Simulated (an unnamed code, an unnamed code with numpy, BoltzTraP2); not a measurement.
# Cs3SeI (invented, antiperovskite type): deformation potentials from strained cells, part 2 of 2

What does a small strain do to the gap and valleys of Cs3SeI (invented, antiperovskite type)? The cell was relaxed beforehand at this level; its volume lies 25.4 % under that of the starting entry.

unnamed code; DFT LDA, scalar-relativistic, plane waves, PAW.

So far. Step 7 (Strained cell: along z, -0.5 %): The run ends at a pressure of 0.05 GPa. Step 8 (Strained cell: shear along [111], +0.5 %): The run ends at a pressure of 0.00 GPa.

### 9. Strained cell: shear along [111], -0.5 %

The same strain reversed: the difference of the two runs gives the linear term.

The cell differs from the one that the last finished run ended in (α 89.4 → 90.6°, β 89.4 → 90.6°, γ 89.4 → 90.6°).

Input file input.yaml:

```yaml
crystal:
  lattice:
    - [6.6207438473, -0.0331037192, -0.0331037192]
    - [-0.0331037192, 6.6207438473, -0.0331037192]
    - [-0.0331037192, -0.0331037192, 6.6207438473]
  atoms:
    - { symbol: I, position: [0.0, 0.0, 0.0] }
    - { symbol: Se, position: [0.5, 0.5, 0.5] }
    - { symbol: Cs, position: [0.5, 0.5, 0.0] }
    - { symbol: Cs, position: [0.5, 0.0, 0.5] }
    - { symbol: Cs, position: [0.0, 0.5, 0.5] }
kpoints:
  mp_grid: { grid: [4, 4, 4] }
hamiltonian:
  xc: lda
scf:
  occupations: { method: gaussian, width: 0.01 }
  n_extra_bands: 9
output:
  forces: true
  stress: true
  eigenvalues: true
  eigenstates: { kpoints: [[0.0, 0.0, 0.0], [0.0, 0.0, 0.0]] }
  write_potential: true
  volumetric_format: npy
```

Started as:

```bash
$ dft run input.yaml --threads 4 --pin off --max-ram 9216MiB --backend cpu --events-out ev --progress --plain --runs-dir out
```

Numbers of over 12 decimals in the logs are rounded to 6 here.

Log:

```text
[...]
Crystal: 5 atoms, lattice volume = 290.193 Å³
Basis set: ecut = 420 eV, 5665 PW (Γ)
Bands: 39, of which v1, the nominal top of the filled ones, is band 30 counted from 1 (29 counted from 0)
Symmetry: 12 space group operations
[...]
k-points: 13 of 64
[...]
k-point 0: bands = [... 26 lower, 1.2372, 3.5205, 3.5292, 3.5292, 4.2887, 5.5728, 5.5728, 6.0766, ... 5 higher]
  k-point 1: bands = [... 26 lower, 1.2136, 2.8881, 3.4564, 3.4630, 4.7823, 5.8292, 5.8989, 6.2255, ... 5 higher]
  k-point 2: bands = [... 26 lower, 1.1914, 2.3717, 3.3974, 3.4046, 5.4935, 5.9227, 6.4255, 6.4432, ... 5 higher]
  k-point 12: bands = [... 26 lower, 1.1834, 2.1232, 2.1232, 2.1425, 6.0254, 6.3387, 6.3387, 6.4176, ... 5 higher]
[key lines of the parts left out:]
SCF converged after 8 iterations
Free energy (F): -29259.266978 eV
Fermi energy:    3.909030 eV
P = ⅓ Tr σ = -0.0011 GPa (-0.011 kbar)
```

It took 3.5 s on 4 threads of Intel Xeon Platinum 8259CL at 2.50GHz (Skylake/Cascade Lake), shared host; peak memory 0.75 GiB.

From the run's Fermi level; bands 1 to 30 are filled. Levels at the listed points:

| k1 | k2 | k3 | band 28 (eV) | band 29 (eV) | band 30 (eV) | band 31 (eV) | band 32 (eV) | band 33 (eV) |
| --- | --- | --- | --- | --- | --- | --- | --- | --- |
| 0 | 0 | 0 | -0.3886 | -0.3798 | -0.3798 | 0.3797 | 1.664 | 1.664 |
| 0 | 0 | 0 | -0.3886 | -0.3798 | -0.3798 | 0.3797 | 1.664 | 1.664 |

The run ends at a pressure of 0.00 GPa.

### 10. Deformation potentials

Levels of different cells share no zero. Differences between bands need none; single edges are taken against the potential at the nuclei and a deep semicore band.

This step: DFT LDA, scalar-relativistic, plane waves, PAW (unnamed code with numpy post-processing).

This step gave:

```
bulk modulus                            : 10.5 GPa
conduction volume potential             : 0.317 eV, from the deepest semicore band
valence volume potential                : -0.883 eV, from the deepest semicore band
C11                                     : 30.1 GPa
C12                                     : 0.7 GPa
C44                                     : 1.1 GPa
shear deformation potential b           : -2.167 eV (Bir-Pikus, valence band at Γ)
shear deformation potential d           : 0.344 eV (Bir-Pikus, valence band at Γ)
effective acoustic potentials           : 0.32, 3.84 eV, electrons and holes, as the scattering model takes them: the volume part, with a shear part where a uniaxial potential or b and d were obtained; below cubic symmetry the r.m.s. over the strain directions that were run, each counted once
volume deformation potential of the gap : 1.201 eV, dE_gap/dlnV
pressure coefficient of the gap         : -113.9 meV/GPa
```

Central differences at +-0.005; hydro per unit volume strain; trig: xy = yz = xz; mean over a degenerate set; potential at the nuclei: smooth potential under a Gaussian of 0.2 Å, mean over atoms; neither reference gives absolute potentials. Deformation, by row:

```
strain        band  point  kx (Å⁻¹)  ky (Å⁻¹)  kz (Å⁻¹)  dE/d(strain), from the electrostatic potential at the nuclei (eV)  the same from the deepest semicore band (eV)  lowest branch less the mean (eV)  highest branch less the mean (eV)
 hydro  conduction      Γ         0         0         0                                                              0.421                                         0.317                                 -                                  -
 hydro     valence      Γ         0         0         0                                                              -0.78                                        -0.883                                 0                                  0
    zz  conduction      Γ         0         0         0                                                              0.422                                         0.318                                 -                                  -
    zz     valence      Γ         0         0         0                                                             -0.779                                        -0.883                            -4.335                              2.167
  trig  conduction      Γ         0         0         0                                                              0.003                                         0.002                                 -                                  -
  trig     valence      Γ         0         0         0                                                              0.001                                             0                            -0.595                               1.19
```

One per cent more volume, by uniform scaling, moves the gap of 0.76 eV by +12 meV.

### 11. What came out

* bulk modulus: 10.5 GPa
* conduction volume potential: 0.317 eV, from the deepest semicore band
* valence volume potential: -0.883 eV, from the deepest semicore band
* C11: 30.1 GPa
* C12: 0.7 GPa
* C44: 1.1 GPa
* shear deformation potential b: -2.167 eV (Bir-Pikus, valence band at Γ)
* shear deformation potential d: 0.344 eV (Bir-Pikus, valence band at Γ)
* effective acoustic potentials: 0.32, 3.84 eV, electrons and holes, as the scattering model takes them: the volume part, with a shear part where a uniaxial potential or b and d were obtained; below cubic symmetry the r.m.s. over the strain directions that were run, each counted once
* volume deformation potential of the gap: 1.201 eV, dE_gap/dlnV
* pressure coefficient of the gap: -113.9 meV/GPa

What this shows: The gap changes by 1.20 eV per unit of uniform volume strain, and by -114 meV per GPa of hydrostatic pressure. Uniform shrinking of the cell narrows the gap. Differences between bands need no reference. Shifts of a single edge depend on the reference, and neither one used here is absolute. Spin–orbit coupling is left out, which can shift and split bands of the heavier elements. The structure was built on a prototype and is not known to exist; its stability against other structures was not tested. A zone-centre mode is imaginary: this structure is unstable and would distort.

[Launcher and loader lines and one remark on files are left out of these logs.]

[Logs are printed without paths, hosts, clocks, repeated set-up lines and the standing remarks that a program may print on its own settings, such as how far it seeks lower states.]

[Hosts, paths, dates, database ids (printed as entryN), source tags and the programs' standing remarks are cut or masked in the printed files.]
